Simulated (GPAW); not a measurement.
**Geometry or basis: what sets the conductance of a Pd chain with one Cl atom in line**

Aim: the conductance of a Pd chain with one Cl atom in line after relaxation, and whether geometry, basis or functional moves it most.

Program: GPAW 26.7.0. Level of theory: GPAW LCAO, PAW setups; relaxation of the junction within the symmetry of its start, lead ends held, in the first sound run; inputs show where later runs differ. Results are calculated unless marked as measured.

## (1) Set-up

The cell holds 17 atoms: 16 Pd and 1 Cl. Its edges and angles: a = 9.000 Å, b = 9.000 Å, c = 41.767 Å, α = 90.0°, β = 90.0°, γ = 90.0°. Regions: left lead, 8 atoms (8 Pd); channel, 1 atom (1 Cl); right lead, 8 atoms (8 Pd). Vacuum lies along a and b. The structure is stacked along c, and the current runs across the ab planes.

## (2) Relaxing the atoms

Transmission follows bond lengths closely, so the atoms between the held lead ends are relaxed first, within whatever symmetry the start has.

The input, run.py:

```python
import json
from ase import Atoms
from ase.constraints import FixAtoms
from ase.optimize import BFGS
from gpaw import GPAW, FermiDirac

device = Atoms(
    ['Pd', 'Pd', 'Pd', 'Pd', 'Pd', 'Pd', 'Pd', 'Pd', 'Cl', 'Pd', 'Pd', 'Pd', 'Pd', 'Pd', 'Pd', 'Pd', 'Pd'],
    positions=[
        [4.50000, 4.50000, 1.25000],
        [4.50000, 4.50000, 3.75000],
        [4.50000, 4.50000, 6.25000],
        [4.50000, 4.50000, 8.75000],
        [4.50000, 4.50000, 11.25000],
        [4.50000, 4.50000, 13.75000],
        [4.50000, 4.50000, 16.25000],
        [4.50000, 4.50000, 18.75000],
        [4.50000, 4.50000, 20.88360],
        [4.50000, 4.50000, 23.01720],
        [4.50000, 4.50000, 25.51720],
        [4.50000, 4.50000, 28.01720],
        [4.50000, 4.50000, 30.51720],
        [4.50000, 4.50000, 33.01720],
        [4.50000, 4.50000, 35.51720],
        [4.50000, 4.50000, 38.01720],
        [4.50000, 4.50000, 40.51720]],
    cell=[[9.0, 0.0, 0.0], [0.0, 9.0, 0.0], [0.0, 0.0, 41.7672]],
    pbc=True)

device.set_constraint(FixAtoms([0, 1, 2, 3, 4, 5, 6, 10, 11, 12, 13, 14, 15, 16]))
device.calc = GPAW(mode='lcao', basis='dzp', xc='PBE', h=0.18,
                   kpts={'size': (1, 1, 2), 'gamma': True},
                   symmetry={'tolerance': 1e-3, 'extra_ids': [1, 1, 1, 1, 1, 1, 1, 0, 0, 0, 1, 1, 1, 1, 1, 1, 1]},
                   occupations=FermiDirac(0.1), maxiter=250,
                   mixer=dict(beta=0.1, nmaxold=8, weight=100.0),
                   convergence=dict(density=0.0001), txt='relax.txt')
path = []
opt = BFGS(device, maxstep=0.15)
opt.attach(lambda: path.append((device.get_potential_energy(), device.positions.tolist(), device.get_forces().tolist())))
relaxed = bool(opt.run(fmax=0.05, steps=50))
json.dump(dict(relaxed=relaxed, path=path, positions=device.positions.tolist(), moments=device.get_magnetic_moments().tolist(),
               forces=device.get_forces(apply_constraint=False).tolist()), open('result.json', 'w'))
```

Launch:

```console
$ OMP_NUM_THREADS=1 OPENBLAS_NUM_THREADS=1 python run.py
```

The program printed:

```text
Step          Energy          fmax
BFGS:    0      -15.035863        2.300909
BFGS:    1      -15.162392        1.530380
BFGS:    2      -15.271883        0.136481
BFGS:    3      -15.273025        0.027165
```

It took 14 min on 1 thread of Arm Neoverse V2, shared host; peak memory 2.3 GiB.

Step by step:

```csv
step,energy less that of the first step (eV),largest force (eV/Å)
1,0.0000,2.3009
2,-0.1264,1.5304
3,-0.2352,0.1365
4,-0.2363,0.0272
```

The atoms that moved most (Å):

```csv
atom,dx,dy,dz,length
Pd8,0.000,0.000,-0.105,0.105
Pd10,0.000,0.000,0.105,0.105
```

The relaxation lowered the energy of the cell by 0.236 eV (energies extrapolated to zero smearing; the optimiser's log prints free energies). The largest force left on a free atom is 0.027 eV/Å.

## (3) GPAW, dzp

The script solves lead and junction separately, takes H and S in the orbital basis, and joins semi-infinite leads through their self-energies; the dzp basis is the working standard.

This step: GPAW LCAO, PAW setups; Landauer transmission from Green's functions with principal layers (ASE), zero bias (GPAW 26.7.0).

The input, run.py:

```python
import json
import numpy as np
from ase import Atoms
from ase.transport.calculators import TransportCalculator
from gpaw import GPAW, FermiDirac
from gpaw.lcao.tools import get_lcao_hamiltonian
from scipy.linalg import eigh

# The junction with lead layers at both ends, along the third cell vector
device = Atoms(
    ['Pd', 'Pd', 'Pd', 'Pd', 'Pd', 'Pd', 'Pd', 'Pd', 'Cl', 'Pd', 'Pd', 'Pd', 'Pd', 'Pd', 'Pd', 'Pd', 'Pd'],
    positions=[
        [4.50000, 4.50000, 1.25000],
        [4.50000, 4.50000, 3.75000],
        [4.50000, 4.50000, 6.25000],
        [4.50000, 4.50000, 8.75000],
        [4.50000, 4.50000, 11.25000],
        [4.50000, 4.50000, 13.75000],
        [4.50000, 4.50000, 16.25000],
        [4.50000, 4.50000, 18.64545],
        [4.50000, 4.50000, 20.88360],
        [4.50000, 4.50000, 23.12175],
        [4.50000, 4.50000, 25.51720],
        [4.50000, 4.50000, 28.01720],
        [4.50000, 4.50000, 30.51720],
        [4.50000, 4.50000, 33.01720],
        [4.50000, 4.50000, 35.51720],
        [4.50000, 4.50000, 38.01720],
        [4.50000, 4.50000, 40.51720]],
    cell=[[9.0, 0.0, 0.0], [0.0, 9.0, 0.0], [0.0, 0.0, 41.7672]],
    pbc=True)

# One principal layer of the lead: the first 5 atoms of the device
lead = Atoms(
    ['Pd', 'Pd', 'Pd', 'Pd', 'Pd'],
    positions=[
        [4.50000, 4.50000, 1.25000],
        [4.50000, 4.50000, 3.75000],
        [4.50000, 4.50000, 6.25000],
        [4.50000, 4.50000, 8.75000],
        [4.50000, 4.50000, 11.25000]],
    cell=[[9.0, 0.0, 0.0], [0.0, 9.0, 0.0], [0.0, 0.0, 12.5]],
    pbc=True)

settings = dict(mode='lcao', basis='dzp', xc='PBE', h=0.2,
                occupations=FermiDirac(0.1), maxiter=250,
                mixer=dict(beta=0.1, nmaxold=8, weight=100.0),
                convergence=dict(density=0.0001))
energies = np.arange(-2, 2 + 1e-9, 0.025)
eta = 0.0001
n1, n2 = 1, 1
# k and -k transmit alike, so half of the mesh across the current serves
mesh = [(i, j) for i in range(n1) for j in range(n2) if (i, j) <= (-i % n1, -j % n2)]
weights = np.array([1 if (i, j) == (-i % n1, -j % n2) else 2 for i, j in mesh]) / (n1 * n2)

# [... helper functions left out ...]
fermi_lead = ground_state(lead, (1, 1, 9), 'lead.txt')
fermi_device = ground_state(device, (1, 1, 2), 'device.txt')
# [... loop over the mesh left out, but for ...]
        # Shift the lead onto the potential of the device's first layer
        shift = ((H[:, 0, 0] - H0[:, 0, 0]) / S0[0, 0]).real.mean()
# [...]
kT = 8.617333e-5 * 300
bias = [0.1, 0.2, 0.5, 1.0, 1.5, 2.0]
# [... integrals and printing left out ...]
```

The program printed:

```text
basis functions: device 445, principal layer 135
Fermi level: lead -4.0202 eV, device -4.0370 eV; lead shifted by 0.0004 eV
largest coupling past the next layer 1.07e-04 eV, largest misfit of the first layer 0.053 eV
  E-E_F (eV)   T (one spin)  [channel counts left out]
    -2.000    1.4946e+00
    -1.975    1.4710e+00
    -1.950    1.4519e+00
    -1.925    1.4377e+00
    -1.900    1.4203e+00
    -1.875    1.4179e+00
    -1.850    1.4149e+00
    -1.825    1.4150e+00
    -1.800    1.4182e+00
    -1.775    1.4242e+00
    -1.750    1.4329e+00
    -1.725    1.4440e+00
    -1.700    1.4573e+00
    -1.675    1.4727e+00
    -1.650    1.4901e+00
    -1.625    1.5093e+00
[...]
1.825    1.7367e-01
     1.850    1.7486e-01
     1.875    1.7604e-01
     1.900    1.7722e-01
     1.925    1.7839e-01
     1.950    1.7955e-01
     1.975    1.8071e-01
     2.000    1.8187e-01
conductance at 300 K: 2.9287 G0 a cell; thermopower 5.027 uV/K
current from the zero-bias T(E) at 0.1 V: 22.516 uA
current from the zero-bias T(E) at 0.2 V: 43.519 uA
current from the zero-bias T(E) at 0.5 V: 87.877 uA
current from the zero-bias T(E) at 1.0 V: 144.38 uA
current from the zero-bias T(E) at 1.5 V: 196.61 uA
current from the zero-bias T(E) at 2.0 V: 246.26 uA
```

Elapsed: 5.2 min, on 1 thread; peak memory 1.7 GiB.

This step gave:

* conductance: 2.929 G₀
* largest coupling past the next principal layer: 1.07e-4 eV
* largest misfit of the first principal layer: 0.05343 eV
* shift that aligns the lead: 3.94e-4 eV
* basis functions of the junction: 445
* basis functions of a principal layer: 135
* transmission at the Fermi level (one spin): 2.964

One spin. Table of transmission, zone mean by energy, zero at the Fermi level:

```csv
energy (eV),"transmission, zone mean"
-2.000,1.49
-1.900,1.42
-1.800,1.42
-1.700,1.46
-1.600,1.53
-1.500,1.63
-1.400,1.75
-1.300,1.90
-1.200,2.05
-1.100,2.18
-1.000,2.32
-0.900,2.42
-0.800,2.49
-0.700,2.56
-0.600,2.58
-0.500,2.57
-0.400,2.69
-0.300,2.84
-0.200,2.91
-0.100,2.96
-0.025,2.97
0.000,2.96
0.100,2.90
0.200,0.401
0.300,0.226
0.400,0.167
0.500,0.143
0.600,0.133
0.700,0.129
0.800,0.129
0.900,0.131
1.000,0.134
1.100,0.138
1.200,0.143
1.300,0.148
1.400,0.153
1.500,0.158
1.600,0.163
1.700,0.168
1.800,0.172
1.900,0.177
2.000,0.182
```

Not self-consistent under bias; the bias window is split evenly. Current through one cell, from the zero-bias transmission against bias:

```csv
bias (V),"current through one cell, from the zero-bias transmission (μA)"
0.100,22.5
0.200,43.5
0.500,87.9
1.000,144
1.500,197
2.000,246
```

Transmission of the three most open eigenchannels against energy, zero at the Fermi level:

```csv
energy (eV),channel 1,channel 2,channel 3
-2.000,0.525,0.485,0.485
-1.900,0.529,0.446,0.446
-1.800,0.536,0.441,0.441
-1.700,0.546,0.456,0.456
-1.600,0.561,0.485,0.485
-1.500,0.579,0.525,0.525
-1.400,0.603,0.575,0.575
-1.300,0.633,0.633,0.632
-1.200,0.693,0.693,0.665
-1.100,0.741,0.741,0.700
-1.000,0.793,0.793,0.737
-0.900,0.825,0.825,0.770
-0.800,0.848,0.848,0.796
-0.700,0.866,0.866,0.812
-0.600,0.885,0.885,0.810
-0.500,0.907,0.907,0.751
-0.400,0.931,0.931,0.826
-0.300,0.955,0.955,0.922
-0.200,0.975,0.975,0.956
-0.100,0.989,0.989,0.970
0.000,0.995,0.995,0.966
0.100,0.974,0.974,0.949
0.200,0.401,1.0e-6,1.1e-10
0.300,0.226,1.0e-6,0
0.400,0.167,1.1e-6,0
0.500,0.143,1.1e-6,0
0.600,0.133,1.1e-6,0
0.700,0.129,1.1e-6,0
0.800,0.129,1.1e-6,0
0.900,0.131,1.1e-6,0
1.000,0.134,1.1e-6,0
1.100,0.138,1.1e-6,0
1.200,0.143,1.2e-6,0
1.300,0.148,1.2e-6,0
1.400,0.153,1.2e-6,0
1.500,0.158,1.2e-6,0
1.600,0.163,1.2e-6,0
1.700,0.168,1.2e-6,0
1.800,0.172,1.2e-6,0
1.900,0.177,1.2e-6,0
2.000,0.182,1.3e-6,0
```

Couplings past the next layer reach 1.1e-4 eV, small enough to drop; the matrix elements of the cell's first layer differ from the bulk lead's by up to 0.053 eV. That layer keeps its own values in the calculation, and only beyond it is the lead taken as perfect. The Fermi levels of lead and junction count from different zeros of potential, one for each periodic cell; with both set to zero, the small remaining shift is what aligns them. By hand: G = 2.929 × 77.48 μS = 227 μS, a resistance of 4.41 kΩ; at 0.1 V a linear junction would pass 22.7 μA, and the integral over the bias window gives 22.5 μA.

## (4) GPAW, szp: basis = "szp(dzp)"

The second zeta is dropped, the polarisation orbitals stay.

Changes to run.py since step 3:

```diff
@@ -44,3 +44,3 @@
 
-settings = dict(mode='lcao', basis='dzp', xc='PBE', h=0.2,
+settings = dict(mode='lcao', basis='szp(dzp)', xc='PBE', h=0.2,
                 occupations=FermiDirac(0.1), maxiter=250,
```

The program printed:

```text
basis functions: device 249, principal layer 75
Fermi level: lead -4.1832 eV, device -4.2280 eV; lead shifted by -0.0005 eV
largest coupling past the next layer 1.09e-04 eV, largest misfit of the first layer 0.028 eV
  E-E_F (eV)   T (one spin)  [channel counts left out]
    -2.000    1.7735e+00
    -1.975    1.7542e+00
    -1.950    1.7395e+00
    -1.925    1.7289e+00
    -1.900    1.7223e+00
    -1.875    1.7195e+00
    -1.850    1.7201e+00
    -1.825    1.7241e+00
    -1.800    1.7312e+00
    -1.775    1.7414e+00
    -1.750    1.7544e+00
    -1.725    1.7702e+00
    -1.700    1.7886e+00
    -1.675    1.8096e+00
    -1.650    1.8330e+00
    -1.625    1.8587e+00
[...]
1.825    1.2380e-01
     1.850    1.2485e-01
     1.875    1.2589e-01
     1.900    1.2693e-01
     1.925    1.2797e-01
     1.950    1.2900e-01
     1.975    1.3003e-01
     2.000    1.3105e-01
conductance at 300 K: 2.4944 G0 a cell; thermopower 38.57 uV/K
current from the zero-bias T(E) at 0.1 V: 18.532 uA
current from the zero-bias T(E) at 0.2 V: 34.172 uA
current from the zero-bias T(E) at 0.5 V: 72.681 uA
current from the zero-bias T(E) at 1.0 V: 132.3 uA
current from the zero-bias T(E) at 1.5 V: 190.62 uA
current from the zero-bias T(E) at 2.0 V: 246.81 uA
```

Run time: 2.9 min. Hardware: 1 thread; peak memory 1.6 GiB.

This step gave:

- conductance: 2.494 G₀
- largest coupling past the next principal layer: 1.09e-4 eV
- largest misfit of the first principal layer: 0.02839 eV
- shift that aligns the lead: -5.21e-4 eV
- basis functions of the junction: 249
- basis functions of a principal layer: 75
- transmission at the Fermi level (one spin): 2.918

One spin. Table of transmission, zone mean by energy, zero at the Fermi level:

```csv
energy (eV),"transmission, zone mean"
-2.000,1.77
-1.900,1.72
-1.800,1.73
-1.700,1.79
-1.600,1.89
-1.500,2.02
-1.400,2.17
-1.300,2.33
-1.200,2.48
-1.100,2.61
-1.000,2.72
-0.900,2.81
-0.800,2.86
-0.700,2.91
-0.600,2.94
-0.500,2.95
-0.400,2.96
-0.300,2.95
-0.200,2.99
-0.175,2.99
-0.100,2.98
0.000,2.92
0.100,0.472
0.200,0.208
0.300,0.137
0.400,0.106
0.500,0.0918
0.600,0.0852
0.700,0.0829
0.800,0.0831
0.900,0.0851
1.000,0.0881
1.100,0.0918
1.200,0.0960
1.300,0.100
1.400,0.105
1.500,0.110
1.600,0.114
1.700,0.118
1.800,0.123
1.900,0.127
2.000,0.131
```

Not self-consistent under bias; the bias window is split evenly. Current through one cell, from the zero-bias transmission against bias:

```csv
bias (V),"current through one cell, from the zero-bias transmission (μA)"
0.100,18.5
0.200,34.2
0.500,72.7
1.000,132
1.500,191
2.000,247
```

Table of transmission of the three most open eigenchannels by energy, zero at the Fermi level:

```csv
energy (eV),channel 1,channel 2,channel 3
-2.000,0.602,0.602,0.570
-1.800,0.585,0.573,0.573
-1.600,0.634,0.634,0.620
-1.400,0.747,0.747,0.674
-1.200,0.864,0.864,0.748
-1.000,0.941,0.941,0.833
-0.800,0.976,0.976,0.910
-0.600,0.988,0.988,0.959
-0.400,0.995,0.995,0.972
-0.200,0.996,0.996,0.994
0.000,0.994,0.960,0.960
0.200,0.208,4.4e-8,0
0.400,0.106,4.5e-8,0
0.600,0.0852,4.6e-8,0
0.800,0.0831,4.7e-8,0
1.000,0.0881,4.9e-8,0
1.200,0.0960,5.0e-8,0
1.400,0.105,5.2e-8,0
1.600,0.114,5.4e-8,0
1.800,0.123,5.5e-8,0
2.000,0.131,5.7e-8,0
```

The conductance, 2.49 G₀, lies 15 % below that of the dzp run.

## (5) Minimal basis

The minimal basis is the cheapest rung: no second zeta and no polarisation.

Changes to run.py since step 4:

```diff
@@ -44,3 +44,3 @@
 
-settings = dict(mode='lcao', basis='szp(dzp)', xc='PBE', h=0.2,
+settings = dict(mode='lcao', basis='sz(dzp)', xc='PBE', h=0.2,
                 occupations=FermiDirac(0.1), maxiter=250,
```

The program printed:

```text
basis functions: device 196, principal layer 60
Fermi level: lead -4.1979 eV, device -4.2339 eV; lead shifted by -0.0007 eV
largest coupling past the next layer 1.09e-04 eV, largest misfit of the first layer 0.022 eV
  E-E_F (eV)   T (one spin)  [channel counts left out]
    -2.000    1.4801e+00
    -1.975    1.4632e+00
    -1.950    1.4504e+00
[...]
1.975    1.4849e-01
     2.000    1.4973e-01
conductance at 300 K: 2.6867 G0 a cell; thermopower 26.42 uV/K
current from the zero-bias T(E) at 0.1 V: 20.085 uA
current from the zero-bias T(E) at 0.2 V: 36.874 uA
current from the zero-bias T(E) at 0.5 V: 75.806 uA
current from the zero-bias T(E) at 1.0 V: 133.75 uA
current from the zero-bias T(E) at 1.5 V: 189.6 uA
current from the zero-bias T(E) at 2.0 V: 242.15 uA
```

The job ended after 2.3 min (1 thread; peak memory 1.5 GiB).

Numbers from this step:

```
conductance                                 : 2.687 G₀
largest misfit of the first principal layer : 0.02222 eV
shift that aligns the lead                  : -7.35e-4 eV
basis functions of the junction             : 196
basis functions of a principal layer        : 60
transmission at the Fermi level (one spin)  : 2.951
```

One spin. The transmission, zone mean by energy, zero at the Fermi level:

energy (eV), transmission, zone mean and a bar:
```
   -2.000       1.48 ##############
   -1.900       1.44 ##############
   -1.800       1.45 ##############
   -1.700       1.50 ###############
   -1.600       1.59 ################
   -1.500       1.72 #################
   -1.400       1.87 ##################
   -1.300       2.03 ####################
   -1.200       2.20 ######################
   -1.100       2.36 #######################
   -1.000       2.49 #########################
   -0.900       2.61 ##########################
   -0.800       2.70 ###########################
   -0.700       2.76 ############################
   -0.600       2.81 ############################
   -0.500       2.84 #############################
   -0.400       2.86 #############################
   -0.300       2.84 #############################
   -0.200       2.98 ##############################
   -0.125       2.99 ##############################
   -0.100       2.99 ##############################
    0.000       2.95 ##############################
    0.100       0.51 ####
    0.200       0.22 #
    0.300       0.14 #
    0.400       0.11 
    0.500       0.10 
    0.600       0.09 
    0.700       0.09 
    0.800       0.09 
    0.900       0.09 
    1.000       0.09 
    1.100       0.10 
    1.200       0.10 
    1.300       0.11 
    1.400       0.12 
    1.500       0.12 
    1.600       0.13 
    1.700       0.13 
    1.800       0.14 #
    1.900       0.14 #
    2.000       0.15 #
```

The conductance, 2.69 G₀, lies 8.3 % below that of the dzp run.

## (6) RPBE in the dzp basis: xc = "RPBE"

Back in the dzp basis, the functional changes from PBE to RPBE, to set the spread between functionals beside that between bases.

Changes to run.py since step 5:

```diff
@@ -44,3 +44,3 @@
 
-settings = dict(mode='lcao', basis='sz(dzp)', xc='PBE', h=0.2,
+settings = dict(mode='lcao', basis='dzp', xc='RPBE', h=0.2,
                 occupations=FermiDirac(0.1), maxiter=250,
```

The program printed:

```text
basis functions: device 445, principal layer 135
Fermi level: lead -3.8685 eV, device -3.8869 eV; lead shifted by 0.0002 eV
largest coupling past the next layer 1.02e-04 eV, largest misfit of the first layer 0.055 eV
  E-E_F (eV)   T (one spin)  [channel counts left out]
    -2.000    1.4568e+00
    -1.975    1.4339e+00
    -1.950    1.4155e+00
[...]
1.975    1.8089e-01
     2.000    1.8209e-01
conductance at 300 K: 2.9382 G0 a cell; thermopower 5.137 uV/K
current from the zero-bias T(E) at 0.1 V: 22.585 uA
current from the zero-bias T(E) at 0.2 V: 43.635 uA
current from the zero-bias T(E) at 0.5 V: 88.102 uA
current from the zero-bias T(E) at 1.0 V: 144.79 uA
current from the zero-bias T(E) at 1.5 V: 197.39 uA
current from the zero-bias T(E) at 2.0 V: 247.24 uA
```

It took 5 min on 1 thread; peak memory 1.7 GiB.

Numbers from this step:

```
conductance                                    : 2.938 G₀
largest coupling past the next principal layer : 1.02e-4 eV
largest misfit of the first principal layer    : 0.05495 eV
shift that aligns the lead                     : 2.20e-4 eV
basis functions of the junction                : 445
basis functions of a principal layer           : 135
transmission at the Fermi level (one spin)     : 2.975
```

One spin. Table of transmission, zone mean by energy, zero at the Fermi level:

```csv
energy (eV),"transmission, zone mean"
-2.000,1.46
-1.900,1.39
-1.800,1.39
-1.700,1.43
-1.600,1.51
-1.500,1.61
-1.400,1.74
-1.300,1.89
-1.200,2.05
-1.100,2.20
-1.000,2.33
-0.900,2.43
-0.800,2.51
-0.700,2.57
-0.600,2.60
-0.500,2.60
-0.400,2.68
-0.300,2.84
-0.200,2.92
-0.100,2.97
-0.025,2.98
0.000,2.98
0.100,2.87
0.200,0.406
0.300,0.227
0.400,0.168
0.500,0.143
0.600,0.132
0.700,0.128
0.800,0.128
0.900,0.130
1.000,0.133
1.100,0.137
1.200,0.142
1.300,0.147
1.400,0.152
1.500,0.157
1.600,0.162
1.700,0.168
1.800,0.172
1.900,0.177
2.000,0.182
```

The conductance, 2.94 G₀, lies 0.3 % above that of the dzp run.

(Continued in part 2 of 2.)

[Logs are printed without paths, hosts, clocks, repeated set-up lines and the standing remarks that a program may print on its own settings, such as how far it seeks lower states.]

[Hosts, paths, dates, database ids (printed as entryN), source tags and the programs' standing remarks are cut or masked in the printed files.]
